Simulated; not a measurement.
# Core levels in a random alloy: Mg7Cd (Cd on 12 % of the Mg sites, one arrangement), part 2 of 2

Wanted: how composition and neighbours shift and broaden the core lines of Mg7Cd (Cd on 12 % of the Mg sites, one arrangement). Spin–orbit coupling is left out of the bands unless a step names it.

DFT, LDA, plane-wave PAW, default files, scalar-relativistic.

So far. Step 3 (Valence states): The largest force component on a free atom is 0.025 eV/Å, so the atoms are at rest for these settings too. At the Fermi level the DOS is 8.11 states/eV a cell.

## (5) The pure metal: Mg

System of this step: Mg. The structure is hexagonal, space group P6_3/mmc (No. 194). The conventional cell has a = 3.190 Å, b = 3.190 Å, c = 5.190 Å, α = 90.00°, β = 90.00°, γ = 120.00°. Nearest to Mg lie 12 Mg at 3.18 to 3.19 Å.

Shifts are quoted against the pure metal, so it gets the same hole in a cell of like size.

input.yaml

```yaml
crystal:
  lattice:
    - [-4.785, 2.7626210381, 5.19]
    - [-4.785, 2.7626210381, -5.19]
    - [-3.19, -5.5252420761, 5.19]
  atoms:
    - { symbol: Mg_h, position: [0.875, 0.625, 0.75] }
    - { symbol: Mg, position: [0.375, 0.125, 0.75] }
    - { symbol: Mg, position: [0.25, 0.75, 0.5] }
    - { symbol: Mg, position: [0.75, 0.25, 0.5] }
    - { symbol: Mg, position: [0.625, 0.875, 0.25] }
    - { symbol: Mg, position: [0.125, 0.375, 0.25] }
    - { symbol: Mg, position: [0.5, 0.5, 0.0] }
    - { symbol: Mg, position: [0.0, 0.0, 0.0] }
    - { symbol: Mg, position: [0.3333333333, 0.3333333333, 0.5] }
    - { symbol: Mg, position: [0.8333333333, 0.8333333333, 0.5] }
    - { symbol: Mg, position: [0.7083333333, 0.4583333333, 0.25] }
    - { symbol: Mg, position: [0.2083333333, 0.9583333333, 0.25] }
    - { symbol: Mg, position: [0.0833333333, 0.5833333333, 0.0] }
    - { symbol: Mg, position: [0.5833333333, 0.0833333333, 0.0] }
    - { symbol: Mg, position: [0.9583333333, 0.2083333333, 0.75] }
    - { symbol: Mg, position: [0.4583333333, 0.7083333333, 0.75] }
kpoints:
  mp_grid: { grid: [4, 4, 4] }
scf:
  occupations: { method: fermi_dirac, width: 0.08 }
  n_extra_bands: 19
hamiltonian:
  xc: lda
  pseudopotentials: { kind: paw }
output:
  forces: true
  dos:
    projected: true
    de: 0.05
    e_range: [-30, 12]
    method: { smearing: { sigma: 0.1, scheme: gaussian } }
  core_levels:
    shells: { Mg_h: "2p" }
    counted_from: fermi_level
    add_spin: false
```

The run is started by

```bash
$ dft run input.yaml --threads 4 --pin off --max-ram 14336MiB --backend cpu --events-out ev --progress --plain --runs-dir out
```

Run time: 39 s. Hardware: 4 threads of Intel Xeon at 2.50GHz (Skylake/Cascade Lake), shared host; peak memory 1.2 GiB.

Numbers from this step:

```yaml
free_energy: -30425.5847 eV
energy_at_zero_smearing: -30425.5132 eV
smearing_term_ts: 0.1430 eV
fermi_energy: 5.487 eV
symmetry_operations: 4
share_of_occupied_states_in_no_projected_shell: 0.2626 of the occupied states in the window
dos_at_the_fermi_level: 7.474 states/eV/cell
```

The DOS has structure finer than the step of the table below, so its rows give means over 0.5 eV, whole bins alone (the curve runs from -8.68 to 3.33 eV). Peaks (eV: height): total -2.67: 8.91, -1.57: 9.50, 0.42: 8.89, 1.32: 9.10, 1.73: 10.4, 2.33: 9.98, 2.73: 10.2; Mg 3s -6.08: 3.73, -5.38: 5.20, -4.17: 5.46, -3.27: 6.67, -2.67: 7.48, -1.57: 5.84, -0.97: 3.47; Mg 3p* -0.47: 5.73, 0.42: 5.50, 1.32: 7.56, 1.73: 7.83, 2.52: 8.51, 2.73: 8.73, 3.12: 7.48.

* holds the states left over by the projection beside any projected weight of its own. The DOS by E, zero at the Fermi level; means over each step; values in states/eV/cell:

| E (eV) | total | Mg 3s | Mg 3p* |
| --- | --- | --- | --- |
| -7.5 | 2.5e-5 | 2.5e-5 | 0 |
| -7.0 | 0.284 | 0.284 | 1.7e-4 |
| -6.5 | 1.53 | 1.53 | 0.00168 |
| -6.0 | 2.24 | 2.23 | 0.00525 |
| -5.5 | 3.63 | 3.61 | 0.0215 |
| -5.0 | 2.97 | 2.94 | 0.0358 |
| -4.5 | 4.16 | 4.06 | 0.0937 |
| -4.0 | 4.21 | 4.05 | 0.161 |
| -3.5 | 5.50 | 5.10 | 0.397 |
| -3.0 | 4.54 | 4.02 | 0.519 |
| -2.5 | 5.64 | 4.64 | 1.00 |
| -2.0 | 6.24 | 4.54 | 1.70 |
| -1.5 | 6.19 | 3.65 | 2.54 |
| -1.0 | 6.91 | 2.94 | 3.97 |
| -0.5 | 6.80 | 2.34 | 4.46 |
| 0.0 | 6.42 | 2.44 | 3.98 |
| 0.5 | 7.26 | 2.51 | 4.75 |
| 1.0 | 7.23 | 1.74 | 5.49 |
| 1.5 | 8.50 | 1.29 | 7.21 |
| 2.0 | 7.28 | 1.57 | 5.71 |
| 2.5 | 9.41 | 1.42 | 7.99 |
| 3.0 | 6.89 | 0.884 | 6.01 |

This run's widths, added to any smearing of the DOS itself: Gaussian 0.6 eV, Lorentzian 0.05 eV plus 0.03 an eV of depth. Table of intensity by binding energy, zero at the Fermi level; values in % of the maximum within 13 eV:

| binding energy (eV) | 21.2 eV | 60 eV | 150 eV | 1486.7 eV | 5414.7 eV |
| --- | --- | --- | --- | --- | --- |
| -1.0 | 1.02 | 1.13 | 1.11 | 0.995 | 0.977 |
| -0.5 | 3.93 | 4.92 | 4.73 | 3.75 | 3.62 |
| 0.0 | 32.3 | 42.9 | 40.9 | 30.5 | 29.1 |
| 0.5 | 60.1 | 81.8 | 77.7 | 56.5 | 53.9 |
| 1.0 | 68.6 | 85.9 | 82.7 | 65.5 | 63.3 |
| 1.5 | 84.2 | 91.3 | 90.2 | 82.3 | 81.0 |
| 2.0 | 97.5 | 96.7 | 97.3 | 96.7 | 96.0 |
| 2.5 | 97.6 | 91.5 | 93.1 | 97.4 | 97.3 |
| 3.0 | 97.1 | 88.2 | 90.4 | 97.3 | 97.4 |
| 3.5 | 96.6 | 86.0 | 88.6 | 97.1 | 97.4 |
| 4.0 | 87.6 | 76.9 | 79.4 | 88.1 | 88.5 |
| 4.5 | 83.8 | 73.1 | 75.6 | 84.4 | 84.9 |
| 5.0 | 70.1 | 60.8 | 63.0 | 70.7 | 71.1 |
| 5.5 | 64.0 | 55.4 | 57.4 | 64.5 | 64.9 |
| 6.0 | 48.0 | 41.5 | 43.0 | 48.4 | 48.7 |
| 6.5 | 31.7 | 27.4 | 28.4 | 32.0 | 32.2 |
| 7.0 | 11.7 | 10.1 | 10.4 | 11.7 | 11.8 |
| 7.5 | 2.91 | 2.54 | 2.63 | 2.94 | 2.95 |
| 8.0 | 1.39 | 1.22 | 1.26 | 1.40 | 1.40 |
| 8.5 | 0.910 | 0.804 | 0.829 | 0.915 | 0.919 |

Recipe: projected DOS times atomic cross section and asymmetry factor (linear light, 0° from the polarisation), occupied states only, Fermi edge at 300 K, a Lorentzian width of 0.05 eV growing by 0.03 eV per eV of binding energy, and a resolution of 0.6 eV. Curves are cut 10 eV under the photon energy, above any shell that the free atom's threshold puts out of reach, or at the lower edge of the window: 8.7 eV at 21.2 eV, 8.7 eV at 60 eV, 8.7 eV at 150 eV, 8.7 eV at 1486.7 eV and 8.7 eV at 5414.7 eV. Matrix elements of the solid and inelastic losses aren't modelled, nor non-dipole terms, which matter above 3 keV.

Share of each shell in the spectrum's area (%), by photon energy:

| shell | 21.2 eV | 60 eV | 150 eV | 1486.7 eV | 5414.7 eV |
| --- | --- | --- | --- | --- | --- |
| Mg 3s | 96.9 | 85.3 | 87.7 | 98.5 | 99.7 |
| Mg 3p* | 3.1 | 14.7 | 12.3 | 1.5 | 0.3 |

Cross sections used, in Mb an electron:

| shell | 21.2 eV | 60 eV | 150 eV | 1486.7 eV | 5414.7 eV |
| --- | --- | --- | --- | --- | --- |
| Mg 3s | 0.12 | 0.058 | 0.016 | 1.8e-4 | 6.3e-6 |
| Mg 3p* | 0.039 | 0.035 | 0.0072 | 1.3e-5 | 1.3e-7 |

Each level is the free energy with the hole less that without it. The electron goes to the Fermi level, so the difference is a binding energy from E_F. The hole's nearest image is 7.6 Å away, and the holes carry no spin, so absolute levels are rough.

| atom | region | shell | level (eV) | shift (eV) | j lines (eV) | doubts |
| --- | --- | --- | --- | --- | --- | --- |
| Mg1 | Mg1 | 2p | 49.79 | - | 49.97 / 49.70 | - |

Levels of p, d and f shells are means over their two j lines, weighted by degeneracy; the splitting comes from the atom's own solve. 

At the Fermi level the DOS is 7.47 states/eV a cell.

## (6) Outcome

| Item | Value |
| --- | --- |
| Mg 2p shift from the pure metal | -0.01 to +0.12 eV |
| spread of the Mg level over the listed sites | 0.13 eV |
| spread of the Cd level over the listed sites | 0.00 eV |
| strongest listed peak within 13 eV of the zero, at 1486.7 eV | 8.7 eV binding, mostly Cd 4d |
| strongest listed peak within 13 eV of the zero, at 21.2 eV | 8.7 eV binding, mostly Cd 4d |
| Cd 4d centre of the filled part | -8.67 eV (10.0 states an atom) |

In words: Core shifts: Mg -0.01 to +0.12 eV. At 21.2 eV the valence spectrum has its highest listed peak within 10.2 eV at 8.7 eV (Cd 4d). At 1486.7 eV the valence spectrum has its highest listed peak within 10.2 eV at 8.7 eV (Cd 4d). The shell named is the one with most of the intensity, cross sections included, not always the one with most states there. In the main run, from 1486.7 eV towards hard X-rays the Cd 5s share grows by 14 points, as its cross section falls more slowly with photon energy than those of the shells it gains on. Semilocal functionals put filled localised shells such as Cd 4d too near the top of the filled states. Spin–orbit coupling is left out, which matters for the heavy atoms here. Shifts mix charge transfer, volume and screening, so their sign doesn't give the direction of charge flow by itself.

[Logs are printed without paths, hosts, clocks, repeated set-up lines and the standing remarks that a program may print on its own settings, such as how far it seeks lower states.]

[Hosts, paths, dates, database ids (printed as entryN), source tags and the programs' standing remarks are cut or masked in the printed files.]

[Maps of the electrostatic potential energy from the program leave out the sawtooth potential of an applied field or a dipole correction, so their vacuum need not be flat; work functions include it.]
